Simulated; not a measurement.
## Rock-salt BaO, displaced supercell (64 atoms) in motion

Aim: follow rock-salt BaO, displaced supercell (64 atoms) for a short time with forces from DFT, then look at structure and electrons in the last frame.

Calculated with an electronic-structure code; Kohn-Sham DFT, PBE, PAW (set soft_2), plane waves.

## (1) Starting point

The cell holds 64 atoms: 32 Ba and 32 O. Its edges and angles: a = 11.078 Å, b = 11.078 Å, c = 11.078 Å, α = 90.0°, β = 90.0°, γ = 90.0°. It derives from BaO (rock-salt), repeated 2×2×2. Rock-salt BaO (a = 5.539 Å), 2 x 2 x 2 conventional cells; every coordinate displaced by a Gaussian of 0.09 Å.

What the set-up can't give: The Brillouin zone is sampled at Γ only, in a cell whose shortest periodic width is 11 Å. No spin–orbit coupling is included, so levels derived from the heavy atoms are approximate.

## (2) Single point at the start

The forces at the start show how far the geometry lies from a minimum of this functional.

Input file input.yaml:

```yaml
crystal:
  lattice:
    - [11.078, 0.0, 0.0]
    - [0.0, 11.078, 0.0]
    - [0.0, 0.0, 11.078]
  atoms:
    - { symbol: Ba, position: [0.98544, 0.99107, 0.99005] }
    - { symbol: O, position: [0.25312, 0.00844, 0.98432] }
    - { symbol: Ba, position: [0.00451, 0.25347, 0.25191] }
    - { symbol: O, position: [0.2611, 0.24825, 0.26972] }
    - { symbol: Ba, position: [0.24617, 0.99311, 0.26326] }
    - { symbol: O, position: [0.99002, 0.00242, 0.25105] }
    - { symbol: Ba, position: [0.24798, 0.24633, 0.99687] }
    - { symbol: O, position: [0.98385, 0.24198, 0.99785] }
    - { symbol: Ba, position: [0.98689, 0.99263, 0.50668] }
    - { symbol: O, position: [0.25177, 0.00401, 0.50559] }
    - { symbol: Ba, position: [0.99396, 0.23307, 0.75064] }
    - { symbol: O, position: [0.25378, 0.25256, 0.75221] }
    - { symbol: Ba, position: [0.24719, 0.99425, 0.74787] }
    - { symbol: O, position: [0.00121, 0.0036, 0.7482] }
    - { symbol: Ba, position: [0.24789, 0.25116, 0.49214] }
    - { symbol: O, position: [0.98918, 0.25075, 0.49388] }
    - { symbol: Ba, position: [0.98241, 0.50215, 0.00241] }
    - { symbol: O, position: [0.24824, 0.50314, 0.00193] }
    - { symbol: Ba, position: [0.0091, 0.75727, 0.25911] }
    - { symbol: O, position: [0.24282, 0.7479, 0.23571] }
    - { symbol: Ba, position: [0.24729, 0.50761, 0.2447] }
    - { symbol: O, position: [0.99502, 0.51045, 0.25117] }
    - { symbol: Ba, position: [0.23894, 0.74853, 0.0012] }
    - { symbol: O, position: [0.9934, 0.73955, 0.00605] }
    - { symbol: Ba, position: [0.0019, 0.49948, 0.49028] }
    - { symbol: O, position: [0.25086, 0.49919, 0.50949] }
    - { symbol: Ba, position: [0.99607, 0.75424, 0.74165] }
    - { symbol: O, position: [0.25676, 0.73877, 0.76927] }
    - { symbol: Ba, position: [0.24968, 0.50406, 0.74775] }
    - { symbol: O, position: [0.99741, 0.50822, 0.74467] }
    - { symbol: Ba, position: [0.25252, 0.75082, 0.50079] }
    - { symbol: O, position: [6.0e-05, 0.75598, 0.50249] }
    - { symbol: Ba, position: [0.48461, 0.00053, 0.99206] }
    - { symbol: O, position: [0.75748, 0.00863, 0.00088] }
    - { symbol: Ba, position: [0.4925, 0.24341, 0.25811] }
    - { symbol: O, position: [0.74142, 0.26449, 0.24163] }
    - { symbol: Ba, position: [0.7511, 0.9943, 0.26153] }
    - { symbol: O, position: [0.51504, 0.00624, 0.23329] }
    - { symbol: Ba, position: [0.75779, 0.25996, 0.00688] }
    - { symbol: O, position: [0.50713, 0.2517, 0.99508] }
    - { symbol: Ba, position: [0.51465, 0.0003, 0.49476] }
    - { symbol: O, position: [0.75926, 0.00488, 0.49686] }
    - { symbol: Ba, position: [0.49627, 0.25911, 0.73438] }
    - { symbol: O, position: [0.75746, 0.25151, 0.76672] }
    - { symbol: Ba, position: [0.76205, 0.99668, 0.74519] }
    - { symbol: O, position: [0.51185, 0.00026, 0.7458] }
    - { symbol: Ba, position: [0.73932, 0.25218, 0.49466] }
    - { symbol: O, position: [0.50788, 0.26836, 0.49067] }
    - { symbol: Ba, position: [0.50736, 0.49323, 0.01438] }
    - { symbol: O, position: [0.75319, 0.50112, 0.01166] }
    - { symbol: Ba, position: [0.51689, 0.76005, 0.25257] }
    - { symbol: O, position: [0.74887, 0.74824, 0.25269] }
    - { symbol: Ba, position: [0.7714, 0.4989, 0.26301] }
    - { symbol: O, position: [0.48877, 0.50736, 0.26251] }
    - { symbol: Ba, position: [0.73437, 0.75322, 0.01575] }
    - { symbol: O, position: [0.50226, 0.75707, 0.98108] }
    - { symbol: Ba, position: [0.51575, 0.49601, 0.49654] }
    - { symbol: O, position: [0.76145, 0.50191, 0.49907] }
    - { symbol: Ba, position: [0.51041, 0.74519, 0.74537] }
    - { symbol: O, position: [0.73439, 0.76468, 0.74804] }
    - { symbol: Ba, position: [0.76691, 0.48804, 0.74706] }
    - { symbol: O, position: [0.49404, 0.49481, 0.74581] }
    - { symbol: Ba, position: [0.72896, 0.75366, 0.50585] }
    - { symbol: O, position: [0.49728, 0.76059, 0.49668] }
kpoints:
  mp_grid: { grid: [1, 1, 1] }
hamiltonian:
  xc: pbe
scf:
  occupations: { method: fermi_dirac, width: 0.025 }
output:
  forces: true
  stress: true
```

Launch:

```console
> dft run input.yaml --threads 4 --pin off --max-ram 8192MiB --backend cpu --events-out ev --progress --plain --runs-dir out
```

Numbers of over 12 decimals in the logs are rounded to 6 here.

The log of the run:

```text
Engine: dft, aarch64-unknown-linux-gnu
Pseudopotentials: kind: paw
Pseudopotential: Ba, paw, valence charge 10, recommended cutoff 420 eV (normal), Ba.paw
Pseudopotential: O, paw, valence charge 6, recommended cutoff 420 eV (normal), O.paw
Functional definition: PBE
  parameter kappa = 0.804
  parameter beta = 0.066725
  exchange = pbe_x(kappa = kappa, mu = beta*pi^2/3)
  correlation = pbe_c(beta = beta)
Crystal: 64 atoms, lattice volume = 1359.515 Å³
Basis set: ecut = 420 eV, 26745 PW (Γ), exchange–correlation on 150×150×150 points (8 copies of the dense FFT grid, shifted against one another)
Bands: 320, of which v1, the nominal top of the filled ones, is band 256 counted from 1 (255 counted from 0)
Symmetry: 1 space group operations
Space group: P1 (ITA 1), of the structure as read, at distance tolerance 1.1e-4 Å
k-points: 1
Non-local potential: Ba, projectors of the file, l = 0: 3, l = 1: 2, l = 2: 2, l = 3: 2
Non-local potential: O, projectors of the file, l = 0: 2, l = 1: 2, l = 2: 1
PAW form: soft (Blöchl's): semilocal exchange-correlation on the pseudo side does not see the compensation charge
PAW one-centre angular grid: Ba, 194 points (default); XC on 64 Gauss nodes
PAW one-centre angular grid: O, 110 points (default); XC on 64 Gauss nodes
Initial density: superposition of atomic densities (neutral atoms: chi_scale 0, normalization atom), corrected by the library's trained network
Initial wavefunctions: pseudopotential atomic-orbital guess
Functional: x = pbe(κ = 0.804, μ = 0.219515), c = pbe(β = 0.066725)
SCF iter   1: F=—  HF=-208617.839142 eV  |F-HF|=—  |Δ(HF+E_count)|=         —  Δρ=4.05e-3  dr2=2.86e-1  ethr=1.77e-3  ⟨swp⟩=8.0  Hψ=1658  notcnv=0  defer=22
preconditioner: auto → Resta (q_TF=auto, 2.318 Å⁻¹)  ε∞=4.2  [insulator: Δε(μ)=1.726 eV  Ē_g=11.901 eV  σ=0.025 eV  W_gap=1.00  n_scr=256 (ndim 8)  ℏωp=21.3 eV  f_vac=0.002  D(μ)=0.00/eV (n_scr^D=0)  ε∞_Penn≈4.2]
SCF iter   2: F=—  HF=-208617.793525 eV  |F-HF|=—  |Δ(HF+E_count)|=   4.56e-2  Δρ=2.47e-3  dr2=6.21e-2  ethr=5.58e-5  ⟨swp⟩=3.0  Hψ=593  notcnv=0  defer=55
SCF iter   3: F=—  HF=-208617.784450 eV  |F-HF|=—  |Δ(HF+E_count)|=   9.07e-3  Δρ=7.11e-4  dr2=1.18e-2  ethr=1.21e-5  ⟨swp⟩=2.0  Hψ=480  notcnv=0  defer=32
automatic band count: iteration 3 solves 297 bands in place of 320: the levels show a gap, and the empty bands left out lie too high to hold charge; the band table lists the bands solved (type scf.n_extra_bands for more)
SCF iter   4: F=—  HF=-208617.785003 eV  |F-HF|=—  |Δ(HF+E_count)|=   5.52e-4  Δρ=2.70e-4  dr2=1.15e-3  ethr=2.31e-6  ⟨swp⟩=2.0  Hψ=466  notcnv=0  defer=32
SCF iter   5: F=—  HF=-208617.784987 eV  |F-HF|=—  |Δ(HF+E_count)|=   1.53e-5  Δρ=1.52e-4  dr2=3.37e-4  ethr=2.24e-7  ⟨swp⟩=2.0  Hψ=489  notcnv=0  defer=32
SCF iter   6: F=—  HF=-208617.784990 eV  |F-HF|=—  |Δ(HF+E_count)|=   2.50e-6  Δρ=3.65e-5  dr2=2.06e-5  ethr=6.58e-8  ⟨swp⟩=2.0  Hψ=487  notcnv=0  defer=32
SCF iter   7: F=—  HF=-208617.783099 eV  |F-HF|=—  |Δ(HF+E_count)|=   1.89e-3  Δρ=2.75e-5  dr2=9.29e-6  ethr=4.02e-9  ⟨swp⟩=2.0  Hψ=521  notcnv=0  defer=32
SCF iter   8: F=—  HF=-208617.783099 eV  |F-HF|=—  |Δ(HF+E_count)|=   4.97e-8  Δρ=7.21e-6  dr2=4.86e-7  ethr=1.81e-9  ⟨swp⟩=2.0  Hψ=487  notcnv=0  defer=32
SCF iter   9: F=-208617.783100 eV  HF=-208617.783100 eV  |F-HF|=2.76e-8  |Δ(HF+E_count)|=   7.22e-7  Δρ=2.49e-6  dr2=7.96e-8  ethr=1.95e-11  ⟨swp⟩=4.0  Hψ=1069  notcnv=0
SCF 1 converged in 9 iterations: F = -208617.783100 eV  dr2 = 7.96e-8
  greatest PAW one-centre occupation: 0.955 electrons in one spin orbital (limit 2), on the Ba atom at site 52 (counted from 0), in its partial waves of l = 0
SCF converged after 9 iterations
Free energy (F): -208617.783100 eV
Harris-Foulkes:  -208617.783100 eV  (|F-HF|=2.76e-8)
Internal energy: -208617.783100 eV  (E = F + TS)
E sigma→0 (E₀):  -208617.783100 eV
Fermi energy:    9.756152 eV
--- Per-component energies (eV) ---
  E_band       = -460.473385
  E_kinetic    = 11069.961886
  E_local      = -18344.463130  (includes V_loc(G=0)·N_el)
  E_nonlocal   = 3364.784366
  E_hartree    = 6585.118309
  E_xc         = -7813.740142
  E_vxc        = -7449.023389  (∫ρ·V_xc dr)
  E_paw        = -172273.583164  (= ΣΔE_a)
  E_vpaw       = -2272.043199  (= ΣTr[D̂ρ^β])
  E_aug_tail   = 0.076632  (compensation charges beyond the density's cutoff)
  E_ewald      = -31205.937857
  E_smearing   = -0.000000  (= −TS)
  E_closure    = -0.000000  (closes the sum)
  Σ components = -208617.783100   (vs F -208617.783100, Δ=0.00e0)
--- Forces (eV/Å), atoms counted from 1 ---
  atom   1  Ba     0.10773473     0.16860631     0.81648292
  atom   2  O     -0.32235935     0.14766383     0.41232498
  atom   3  Ba    -0.10206073    -0.69776828    -0.28969162
  atom   4  O     -0.62427320    -0.23845641    -0.65557713
  atom   5  Ba    -0.09674040     0.20081965    -0.44769713
  atom   6  O      0.57571588     0.18817129     0.06513913
  atom   7  Ba     0.05134539     0.35818111    -0.35695915
  atom   8  O      1.00438842     0.02735349     0.14423923
  atom   9  Ba     0.68572750     0.52909360    -0.49452426
  atom  10  O      0.24032493    -0.22854271    -0.56150463
  atom  11  Ba     0.54738012     0.96592393    -0.05554693
  atom  12  O     -0.01608151    -0.37100925     0.28731440
  atom  13  Ba     0.52512212     0.10624707     0.05275410
  atom  14  O      0.23289219    -0.33092558    -0.15716529
[...]
atom  63  Ba     0.95199396    -0.75981125     0.11460240
  atom  64  O     -0.17612140     0.48489357    -0.56889359
  max |Σ_I F_I| component: 6.04e-5 eV/Å
--- Stress (GPa, compression-positive) ---
        3.671336      -0.033820       0.041127
       -0.033820       2.719950       0.046276
        0.041127       0.046276       3.280235
  P = ⅓ Tr σ = 3.2238 GPa (32.238 kbar)
```

Elapsed: 11 s, on 4 threads of Arm Neoverse V2, shared host; peak memory 1.5 GiB.

The column dr2 measures how far the density is from self-consistency, as an energy; F and HF (Harris–Foulkes) agree once it is small.

The run gave:

* free energy: -208617.7831 eV
* free energy per atom: -3259.6529 eV/atom
* SCF cycles: 9
* pressure: 3.224 GPa
* r.m.s. force component: 0.5113 eV/Å
* longest force: 1.851 eV/Å
* Fermi energy: 9.756 eV

The r.m.s. force component of 0.51 eV/Å and the pressure of 3.2 GPa set the starting point.

Length of the force by element:

```tsv
element	coordination	atoms	mean length of the force (eV/Å)	spread	least	most
Ba	all	32	0.975	0.347	0.500	1.85
O	all	32	0.648	0.278	0.0905	1.24
```

[end of part 1 of 3]

[Logs are printed without paths, hosts, clocks, repeated set-up lines and the standing remarks that a program may print on its own settings, such as how far it seeks lower states.]

[Hosts, paths, dates, database ids (printed as entryN), source tags and the programs' standing remarks are cut or masked in the printed files.]
